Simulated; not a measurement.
# KCaF3 (model cell, started as cubic perovskite with Ca in the octahedra): a soft mode frozen in

Which phase does KCaF3 (model cell, started as cubic perovskite with Ca in the octahedra) fall into along its unstable mode, and how much energy does it gain?

Calculated with an electronic-structure code; DFT LDA, scalar-relativistic, plane waves, PAW.

The structure was built from a prototype and need not be the compound's stable phase.

## Step 1: Set-up

It takes space group Pm-3m (No. 221, cubic). The conventional cell has a = 4.321 Å, b = 4.321 Å, c = 4.321 Å, α = 90.00°, β = 90.00°, γ = 90.00°. Nearest to K lie 12 F at 3.06 Å. Ca has 6 F at 2.16 Å nearest. Nearest to F lie 2 Ca at 2.16 Å and 4 K at 3.06 Å. Farther neighbours and most contacts between anions are not listed.

## Step 2: The dispersion

The cell comes from relaxations at this level that are not shown. Stability and thermal properties need the whole zone. Linear response on a 4×4×4 q mesh gives force constants as far as a supercell of that size would, and the tensors from the zone-centre run are typed in so that the long-range dipole term is interpolated apart.

input.yaml

```yaml
crystal:
  lattice:
    - [4.3207109843, 0.0, 0.0]
    - [0.0, 4.3207109843, 0.0]
    - [0.0, 0.0, 4.3207109843]
  atoms:
    - { symbol: K, position: [0.0, 0.0, 0.0] }
    - { symbol: Ca, position: [0.5, 0.5, 0.5] }
    - { symbol: F, position: [0.5, 0.5, 0.0] }
    - { symbol: F, position: [0.5, 0.0, 0.5] }
    - { symbol: F, position: [0.0, 0.5, 0.5] }
kpoints:
  mp_grid: { grid: [8, 8, 8] }
hamiltonian:
  xc: lda
scf:
  occupations: { method: fixed }
output:
  eigenvalues: true
phonons:
  method: dfpt
  qmesh: [4, 4, 4]
  temperatures: { t_max: 1000, t_step: 50 }
  qpath:
    path:
      - [[0.0, 0.0, 0.0], [0.0, 0.5, 0.0], [0.5, 0.5, 0.0], [0.0, 0.0, 0.0], [0.5, 0.5, 0.5], [0.0, 0.5, 0.0]]
      - [[0.5, 0.5, 0.5], [0.5, 0.5, 0.0]]
    npoints: 10
  non_analytic_term:
    high_frequency_dielectric_tensor: [[2.1384, 0.0, 0.0], [0.0, 2.1384, 0.0], [0.0, 0.0, 2.1384]]
    born_effective_charges:
      - { species: K, tensor: [[1.1867, 0.0, 0.0], [0.0, 1.1867, 0.0], [0.0, 0.0, 1.1867]] }
      - { species: Ca, tensor: [[2.343, 0.0, 0.0], [0.0, 2.343, 0.0], [0.0, 0.0, 2.343]] }
      - { species: F, tensor: [[-0.9112, 0.0, 0.0], [0.0, -0.9112, 0.0], [0.0, 0.0, -1.7073]] }
      - { species: F, tensor: [[-0.9112, 0.0, 0.0], [0.0, -1.7073, 0.0], [0.0, 0.0, -0.9112]] }
      - { species: F, tensor: [[-1.7073, 0.0, 0.0], [0.0, -0.9112, 0.0], [0.0, 0.0, -0.9112]] }
    source: "zone-centre run at this cell"
```

Started as:

```bash
$ dft run input.yaml --threads 4 --pin off --max-ram 14336MiB --backend cpu --events-out ev --progress --plain --runs-dir out
```

Numbers of over 12 decimals in the logs are rounded to 6 here.

The log of the run:

```text
Engine: dft, aarch64-unknown-linux-gnu
Pseudopotentials: kind: paw
Pseudopotential: K, paw, valence charge 9, recommended cutoff 420 eV (normal), K.paw
Pseudopotential: Ca, paw, valence charge 10, recommended cutoff 420 eV (normal), Ca.paw
Pseudopotential: F, paw, valence charge 7, recommended cutoff 420 eV (normal), F.paw
Functional definition: SPW92
  exchange = slater_x
  correlation = pw_c
Crystal: 5 atoms, lattice volume = 80.661 Å³
Basis set: ecut = 420 eV, 1575 PW (Γ), exchange–correlation on 60×60×60 points (8 copies of the dense FFT grid, shifted against one another)
Bands: 25, of which v1, the nominal top of the filled ones, is band 20 counted from 1 (19 counted from 0)
Symmetry: 48 space group operations
k-points: 35 of 512
Non-local potential: K, projectors of the file, l = 0: 3, l = 1: 2, l = 2: 2
Non-local potential: Ca, projectors of the file, l = 0: 3, l = 1: 2, l = 2: 2
Non-local potential: F, projectors of the file, l = 0: 2, l = 1: 2, l = 2: 1
PAW form: soft (Blöchl's): semilocal exchange-correlation on the pseudo side does not see the compensation charge
PAW frozen core: K, regenerated for the run's functional, and the local potential with it (the file was generated under x = pbe(κ = 0.804, μ = 0.219515), c = pbe(β = 0.066725))
PAW frozen core: Ca, regenerated for the run's functional, and the local potential with it (the file was generated under x = pbe(κ = 0.804, μ = 0.219515), c = pbe(β = 0.066725))
PAW frozen core: F, regenerated for the run's functional, and the local potential with it (the file was generated under x = pbe(κ = 0.804, μ = 0.219515), c = pbe(β = 0.066725))
PAW one-centre angular grid: K, 110 points (default); XC on 64 Gauss nodes
PAW one-centre angular grid: Ca, 110 points (default); XC on 64 Gauss nodes
PAW one-centre angular grid: F, 110 points (default); XC on 64 Gauss nodes
Initial density: superposition of atomic densities (neutral atoms: chi_scale 0, normalization atom), corrected by the library's trained network
Initial wavefunctions: pseudopotential atomic-orbital guess
Functional: x = slater, c = lda
SCF iter   1: F=—  HF=-5659.179344 eV  |F-HF|=—  |Δ(HF+E_count)|=         —  Δρ=1.76e-2  dr2=1.82e-1  ethr=1.77e-3  ⟨swp⟩=4.9  Hψ=3515  notcnv=0  defer=71
preconditioner: auto → Resta (q_TF=auto, 2.427 Å⁻¹)  ε∞=3.0  [insulator: Δε(μ)=6.017 eV  Ē_g=18.187 eV  n_scr=18 (ndim 8)  ℏωp=25.5 eV  f_vac=0.081  ε∞_Penn≈3.0]
SCF iter   2: F=—  HF=-5659.130656 eV  |F-HF|=—  |Δ(HF+E_count)|=   4.87e-2  Δρ=5.79e-3  dr2=9.38e-3  ethr=4.55e-4  ⟨swp⟩=2.1  Hψ=1670  notcnv=0  defer=80
SCF iter   3: F=—  HF=-5659.127930 eV  |F-HF|=—  |Δ(HF+E_count)|=   2.73e-3  Δρ=2.15e-3  dr2=2.10e-3  ethr=2.35e-5  ⟨swp⟩=2.1  Hψ=1338  notcnv=0  defer=97
SCF iter   4: F=—  HF=-5659.127330 eV  |F-HF|=—  |Δ(HF+E_count)|=   5.99e-4  Δρ=3.80e-4  dr2=8.17e-5  ethr=5.26e-6  ⟨swp⟩=3.1  Hψ=1526  notcnv=0  defer=99
SCF iter   5: F=—  HF=-5659.127320 eV  |F-HF|=—  |Δ(HF+E_count)|=   1.06e-5  Δρ=4.12e-5  dr2=1.34e-6  ethr=2.04e-7  ⟨swp⟩=2.0  Hψ=1518  notcnv=0  defer=80
SCF iter   6: F=—  HF=-5659.127319 eV  |F-HF|=—  |Δ(HF+E_count)|=   8.58e-7  Δρ=4.61e-6  dr2=2.55e-8  ethr=3.35e-9  ⟨swp⟩=2.2  Hψ=1398  notcnv=0  defer=48
SCF iter   7: F=—  HF=-5659.127319 eV  |F-HF|=—  |Δ(HF+E_count)|=   2.07e-9  Δρ=1.01e-6  dr2=1.51e-9  ethr=6.37e-11  ⟨swp⟩=2.9  Hψ=1608  notcnv=0  defer=48
SCF iter   8: F=—  HF=-5659.127319 eV  |F-HF|=—  |Δ(HF+E_count)|=  1.82e-10  Δρ=3.25e-7  dr2=5.63e-11  ethr=3.77e-12  ⟨swp⟩=2.0  Hψ=1242  notcnv=0  defer=48
SCF iter   9: F=-5659.127319 eV  HF=-5659.127319 eV  |F-HF|=0.00e0  |Δ(HF+E_count)|=  3.64e-12  Δρ=3.32e-8  dr2=6.85e-13  ethr=1.00e-12  ⟨swp⟩=11.6  Hψ=5821  notcnv=0
SCF 1 converged in 9 iterations: F = -5659.127319 eV  dr2 = 6.85e-13
  greatest PAW one-centre occupation: 0.996 electrons in one spin orbital (limit 2), on the Ca atom at site 1 (counted from 0), in its partial waves of l = 0
NSCF: frozen V_eff on 35 k-points
NSCF: frozen V_eff on 125 k-points
DFPT response loops at q = (0, 0, 0) (fractional): preconditioner auto → none (the input reference at scf.mixing.eps_inf says where Resta's filter doesn't serve); β = 0.50; Broyden in place of MSR1
NSCF: frozen V_eff on 400 k-points
DFPT response loops at q = (0, 0, 0.25) (fractional): mixed as the last ones told, above
NSCF: frozen V_eff on 250 k-points
DFPT response loops at q = (0, 0, -0.5) (fractional): preconditioner auto → Resta (q_TF=auto, 2.427 Å⁻¹)  ε∞=3.1 (no band partly filled); β = 1.00, the filter's whole step (`scf.mixing.beta` (0.50) is not read by the response loops at its default; to damp them type it under 1.00, their step now; it binds the ground state too); Broyden in place of MSR1
NSCF: frozen V_eff on 640 k-points
DFPT response loops at q = (0, 0.25, 0.25) (fractional): preconditioner auto → none (the input reference at scf.mixing.eps_inf says where Resta's filter doesn't serve); β = 0.50; Broyden in place of MSR1
NSCF: frozen V_eff on 400 k-points
DFPT response loops at q = (0, 0.25, -0.5) (fractional): mixed as the last ones told, above
NSCF: frozen V_eff on 250 k-points
DFPT response loops at q = (0, -0.5, -0.5) (fractional): mixed as the last ones told, above
NSCF: frozen V_eff on 1024 k-points
DFPT response loops at q = (0.25, 0.25, 0.25) (fractional): mixed as the last ones told, above
NSCF: frozen V_eff on 640 k-points
DFPT response loops at q = (0.25, 0.25, -0.5) (fractional): mixed as the last ones told, above
NSCF: frozen V_eff on 400 k-points
DFPT response loops at q = (0.25, -0.5, -0.5) (fractional): mixed as the last ones told, above
NSCF: frozen V_eff on 250 k-points
DFPT response loops at q = (-0.5, -0.5, -0.5) (fractional): mixed as the last ones told, above
SCF converged after 9 iterations
Free energy (F): -5659.127319 eV
Harris-Foulkes:  -5659.127319 eV  (|F-HF|=0.00e0)
Internal energy: -5659.127319 eV  (E = F + TS)
E sigma→0 (E₀):  -5659.127319 eV
Fermi energy:    1.544479 eV
--- Per-component energies (eV) ---
  E_band       = -338.338126
  E_kinetic    = 1151.599570
  E_local      = -3106.111503  (includes V_loc(G=0)·N_el)
  E_nonlocal   = 309.725861
  E_hartree    = 1122.011109
  E_xc         = -504.815399
  E_vxc        = -639.907548  (∫ρ·V_xc dr)
  E_paw        = -2121.684986  (= ΣΔE_a)
  E_vpaw       = -297.672764  (= ΣTr[D̂ρ^β])
  E_aug_tail   = 0.006043  (compensation charges beyond the density's cutoff)
  E_ewald      = -2510.738434
  E_core_change = 0.880421  (= ΣΔE_core)
  E_smearing   = -0.000000  (= −TS)
  E_closure    = -0.000000  (closes the sum)
  Σ components = -5659.127319   (vs F -5659.127319, Δ=0.00e0)
--- Band table (eV; the first three rows and the last of 35) ---
  k-point 0: bands = [... 16 lower, 1.0821, 1.4414, 1.4414, 1.4414, 7.8552, 10.5977, 10.5977, 10.5977, ... 1 higher]
  k-point 1: bands = [... 16 lower, 1.0569, 1.2526, 1.4280, 1.4280, 8.0789, 10.6541, 10.7237, 10.7237, ... 1 higher]
  k-point 2: bands = [... 16 lower, 0.9689, 0.9977, 1.4003, 1.4003, 8.6751, 10.8053, 11.0047, 11.0535, ... 1 higher]
  k-point 34: bands = [... 16 lower, 0.0520, 1.5445, 1.5445, 1.5445, 11.4399, 11.4399, 11.4399, 12.1453, ... 1 higher]
--- Phonons (Γ-DFPT): 4 representative perturbations + reference (Σ response iterations 12) ---
  ASR residual: 1.290e-5 → 0.000e0 eV/Å²; symmetrization residual: 3.597e-6 eV/Å²
  ASR residual per site (eV/Å²): 1.11e-5 1.29e-5 6.21e-6 6.21e-6 6.21e-6
  Γ frequencies (cm⁻¹): -65.61 -65.61 -65.61 -14.95 -14.95 -14.95 0.00 0.00 0.00 173.75 173.75 173.75 471.51 471.51 471.51
--- Phonons (arbitrary-q DFPT): 10 irreducible q on the 4×4×4 mesh ---
  q = [0.0000, 0.0000, 0.0000] (star 1, of the zone-centre solve; hermiticity 6.27e-7, symmetrization 5.91e-13): -65.61 -65.61 -65.61 -14.95 -14.95 -14.95 -0.00 -0.00 0.00 173.75 173.75 173.75 471.51 471.51 471.51
  q = [0.0000, 0.0000, 0.2500] (star 6, 9 solved perturbations in 1560 linear systems a pass and spin channel, the states on 200 of 512 k-point pairs; hermiticity 7.35e-7, symmetrization 1.26e-13): -59.33 -59.33 -18.70 -18.70 36.36 64.12 64.12 92.84 139.47 163.41 163.41 274.80 471.33 471.33 532.46
  q = [0.0000, 0.0000, -0.5000] (star 3, 9 solved perturbations in 975 linear systems a pass and spin channel, the states on 125 of 512 k-point pairs; hermiticity 4.32e-7, symmetrization 1.98e-13): -50.14 -50.14 -28.18 -28.18 53.21 102.21 102.21 112.69 145.22 145.22 148.80 366.33 471.15 471.15 487.63
  q = [0.0000, 0.2500, 0.2500] (star 12, 9 solved perturbations in 2460 linear systems a pass and spin channel, the states on 320 of 512 k-point pairs; hermiticity 6.12e-7, symmetrization 2.90e-14): -78.21 -59.83 -49.86 25.13 58.35 59.42 99.89 112.70 154.10 154.26 251.52 271.00 457.18 471.15 536.12
  q = [0.0000, 0.2500, -0.5000] (star 12, 15 solved perturbations on 200 of 512 k-point pairs; hermiticity 4.30e-7, symmetrization 1.06e-14): -88.43 -55.42 -45.47 -33.26 49.84 94.93 114.27 122.27 138.00 176.94 249.26 353.13 444.48 470.97 513.91
  q = [0.0000, -0.5000, -0.5000] (star 3, 9 solved perturbations in 975 linear systems a pass and spin channel, the states on 125 of 512 k-point pairs; hermiticity 4.87e-7, symmetrization 4.11e-14): -111.33 -71.15 -71.15 30.04 83.53 83.53 125.60 129.42 129.42 197.73 340.02 340.02 428.07 470.79 507.92
  q = [0.2500, 0.2500, 0.2500] (star 8, 4 solved perturbations in 1376 linear systems a pass and spin channel, the states on 512 of 512 k-point pairs; hermiticity 3.91e-7, symmetrization 6.67e-14): -79.54 -72.15 -72.15 -30.73 -30.73 57.89 141.40 141.40 160.77 244.20 244.20 267.64 456.92 456.92 541.06
  q = [0.2500, 0.2500, -0.5000] (star 12, 9 solved perturbations in 2460 linear systems a pass and spin channel, the states on 320 of 512 k-point pairs; hermiticity 3.61e-7, symmetrization 1.19e-13): -92.07 -83.05 -66.46 -47.40 -35.25 42.78 148.70 165.46 180.34 234.80 249.11 343.32 440.07 456.66 528.04
  q = [0.2500, -0.5000, -0.5000] (star 6, 9 solved perturbations in 1560 linear systems a pass and spin channel, the states on 200 of 512 k-point pairs; hermiticity 3.12e-7, symmetrization 2.82e-13): -111.98 -88.01 -88.01 -39.69 -39.69 -25.89 172.37 172.37 195.54 233.63 333.24 333.24 427.93 449.16 524.22
  q = [-0.5000, -0.5000, -0.5000] (star 1, 4 solved perturbations in 350 linear systems a pass and spin channel, the states on 125 of 512 k-point pairs; hermiticity 1.03e-7, symmetrization 1.68e-13): -112.62 -112.62 -112.62 -49.13 -49.13 -49.13 193.81 193.81 193.81 325.95 325.95 325.95 427.79 427.79 523.08
  sum rule: each row above includes the acoustic sum rule's correction from the zone centre's row sums; it moved no ω² by more than (0.30 cm⁻¹)²
  mesh force constants: q→R imaginary residual 7.55e-19; ASR residual 1.290e-5 → 0.000e0 eV/Å²; symmetrization residual 1.066e-14 eV/Å²
  interpolated dispersion: 63 rows × 15 modes
  density of states and harmonic sums: on the 16×16×16 q-mesh, interpolated from the force constants of a 4×4×4 supercell (with the dipole–dipole term of supplied tensors)
  largest difference from the sums on the solved wave vectors: F 9.69e-2 eV, S 1.21e-4 and C_V 2.38e-5 eV/K
  zero-point energy: 0.167737 eV/cell   skipped modes (ω ≤ 0): 686, of them read as no rigid motion or as one in doubt: 683 (4.098e0 modes/cell left out, lowest -112.62 cm⁻¹)   left out of the sums: 2.73e-1 of the cell's modes: C_V's classical limit lies that fraction below 3 k_B per atom; for a crystal, a wire or a layer, F and S can be off by more, and a phonons.interpolated_qmesh denser along its periods is the remedy for the sampling
```

The job ended after 12 min (4 threads of Arm Neoverse V1, shared host; peak memory 2.4 GiB; 46 min of CPU time).

This step gave:

```
gap on the k-mesh                                       : 6.311 eV
volume per atom                                         : 16.13 Å³
sum-rule residual before enforcement                    : 1.29e-5 eV/Å²
lowest frequency on the path                            : -112.6 cm⁻¹
point group                                             : m-3m
highest frequency on the path or at a solved wavevector : 555.6 cm⁻¹
highest optical mode at the zone centre (no LO-TO term) : 471.5 cm⁻¹
lowest optical zone-centre mode                         : -65.61 cm⁻¹
lowest mode on the q mesh (acoustic modes at Γ apart)   : -112.6 cm⁻¹
```

Frequencies (cm⁻¹) solved at each irreducible wavevector; negative means imaginary. Frequencies by wavevector, by row:

| q in reciprocal lattice units | star | mode 1 | mode 2 | mode 3 | mode 4 | mode 13 | mode 14 | mode 15 |
| --- | --- | --- | --- | --- | --- | --- | --- | --- |
| 0 0 0 | 1 | -65.6 | -65.6 | -65.6 | -14.9 | 471.5 | 471.5 | 471.5 |
| 0 0 0.25 | 6 | -59.3 | -59.3 | -18.7 | -18.7 | 471.3 | 471.3 | 532.5 |
| 0 0 -0.5 | 3 | -50.1 | -50.1 | -28.2 | -28.2 | 471.1 | 471.1 | 487.6 |
| 0 0.25 0.25 | 12 | -78.2 | -59.8 | -49.9 | 25.1 | 457.2 | 471.1 | 536.1 |
| 0 0.25 -0.5 | 12 | -88.4 | -55.4 | -45.5 | -33.3 | 444.5 | 471 | 513.9 |
| 0 -0.5 -0.5 | 3 | -111.3 | -71.2 | -71.2 | 30 | 428.1 | 470.8 | 507.9 |
| 0.25 0.25 0.25 | 8 | -79.5 | -72.2 | -72.2 | -30.7 | 456.9 | 456.9 | 541.1 |
| 0.25 0.25 -0.5 | 12 | -92.1 | -83 | -66.5 | -47.4 | 440.1 | 456.7 | 528 |
| 0.25 -0.5 -0.5 | 6 | -112 | -88 | -88 | -39.7 | 427.9 | 449.2 | 524.2 |
| -0.5 -0.5 -0.5 | 1 | -112.6 | -112.6 | -112.6 | -49.1 | 427.8 | 427.8 | 523.1 |

Interpolated from a 4×4×4 q mesh, with the LO-TO term (at Γ the limit along the path; where Γ stands inside the path, tables give the limit on arrival). Phonon branches along the path, in cm⁻¹:

| point | branch 1 | branch 2 | branch 3 | branch 4 | branch 12 | branch 13 | branch 14 | branch 15 |
| --- | --- | --- | --- | --- | --- | --- | --- | --- |
| Γ | -66 | -66 | -15 | -15 | 212 | 472 | 472 | 556 |
| halfway | -59 | -59 | -19 | -19 | 275 | 471 | 471 | 532 |
| X | -50 | -50 | -28 | -28 | 366 | 471 | 471 | 488 |
| halfway | -88 | -55 | -46 | -33 | 353 | 444 | 471 | 514 |
| M | -111 | -71 | -71 | 30 | 340 | 428 | 471 | 508 |
| halfway | -78 | -60 | -50 | 25 | 271 | 457 | 471 | 536 |
| Γ | -66 | -66 | -15 | -15 | 212 | 472 | 472 | 556 |
| halfway | -80 | -72 | -72 | -31 | 268 | 457 | 457 | 541 |
| R | -113 | -113 | -113 | -49 | 326 | 428 | 428 | 523 |
| halfway | -92 | -83 | -66 | -47 | 343 | 440 | 457 | 528 |
| X | -50 | -50 | -28 | -28 | 366 | 471 | 471 | 488 |
| jump to R | -113 | -113 | -113 | -49 | 326 | 428 | 428 | 523 |
| halfway | -112 | -88 | -88 | -40 | 333 | 428 | 449 | 524 |
| M | -111 | -71 | -71 | 30 | 340 | 428 | 471 | 508 |

Symmetry leaves 10 wavevectors to solve. The lowest mode among them, the acoustic zeros apart, lies at q = (-0.5, -0.5, -0.5) and is imaginary, 112.6i cm⁻¹, so the energy falls along it.

## Step 3: The mode frozen in, largest atomic shift 0 Å

The mode followed lies at q = (-0.5, -0.5, -0.5) with frequency 112.6i cm⁻¹ and is 3-fold degenerate, the softest among the wavevectors solved. At small amplitude the distorted cell has space group no. 74 by a symmetry search on the positions. The undistorted cell that holds it gives the zero of energy on the same k mesh.

System of this step: KCaF3 (model cell, started as cubic perovskite with Ca in the octahedra). It takes space group Pm-3m (No. 221, cubic). The conventional cell has a = 4.321 Å, b = 4.321 Å, c = 4.321 Å, α = 90.00°, β = 90.00°, γ = 90.00°. Nearest to K lie 12 F at 3.06 Å. Nearest to Ca lie 6 F at 2.16 Å. Nearest to F lie 2 Ca at 2.16 Å and 4 K at 3.06 Å. Farther neighbours and most contacts between anions are not listed.

input.yaml

```yaml
crystal:
  lattice:
    - [4.3207109843, 4.3207109843, 0.0]
    - [4.3207109843, 0.0, 4.3207109843]
    - [4.3207109843, 0.0, -4.3207109843]
  atoms:
    - { symbol: K, position: [0.0, 0.0, 0.0] }
    - { symbol: K, position: [0.0, 0.5, 0.5] }
    - { symbol: Ca, position: [0.5, 0.25, 0.75] }
    - { symbol: Ca, position: [0.5, 0.75, 0.25] }
    - { symbol: F, position: [0.5, 0.5, 0.5] }
    - { symbol: F, position: [0.5, 0.0, 0.0] }
    - { symbol: F, position: [0.0, 0.0, 0.5] }
    - { symbol: F, position: [0.0, 0.5, 0.0] }
    - { symbol: F, position: [0.5, 0.0, 0.5] }
    - { symbol: F, position: [0.5, 0.5, 0.0] }
kpoints:
  mp_grid: { grid: [6, 6, 6] }
hamiltonian:
  xc: lda
scf:
  occupations: { method: gaussian, width: 0.02 }
output:
  forces: true
  stress: true
  eigenvalues: true
```

The log of the run:

```text
[...]
Crystal: 10 atoms, lattice volume = 161.323 Å³
Basis set: ecut = 420 eV, 3143 PW (Γ)
Bands: 50, of which v1, the nominal top of the filled ones, is band 40 counted from 1 (39 counted from 0)
Symmetry: 96 space group operations
[...]
k-points: 16 of 216
[...]
k-point 0: bands = [... 36 lower, 1.4414, 1.5445, 1.5445, 1.5445, 7.8552, 10.5978, 10.5978, 10.5978, ... 5 higher]
  k-point 1: bands = [... 36 lower, 1.3669, 1.4886, 1.4886, 1.5121, 8.1516, 10.7052, 10.7052, 10.7891, ... 5 higher]
  k-point 2: bands = [... 36 lower, 1.2255, 1.3539, 1.3539, 1.4245, 8.9243, 10.8920, 10.9849, 10.9849, ... 5 higher]
  k-point 15: bands = [... 36 lower, 1.2031, 1.2451, 1.3268, 1.4497, 10.2784, 10.8479, 10.9655, 11.1593, ... 5 higher]
[key lines of the parts left out:]
SCF converged after 7 iterations
Free energy (F): -11318.254412 eV
Fermi energy:    4.699889 eV
P = ⅓ Tr σ = -0.0068 GPa (-0.068 kbar)
```

Elapsed: 2.1 s, on 4 threads; peak memory 0.51 GiB.

Numbers from this step:

- pressure: -0.006801 GPa
- energy from the undistorted cell: 0 meV/atom

At this level the gap is 6.31 eV on the k-mesh of the self-consistent run, which can miss the band edges.

(Part 1 of 3 ends here.)

[Logs are printed without paths, hosts, clocks, repeated set-up lines and the standing remarks that a program may print on its own settings, such as how far it seeks lower states.]

[Hosts, paths, dates, database ids (printed as entryN), source tags and the programs' standing remarks are cut or masked in the printed files.]
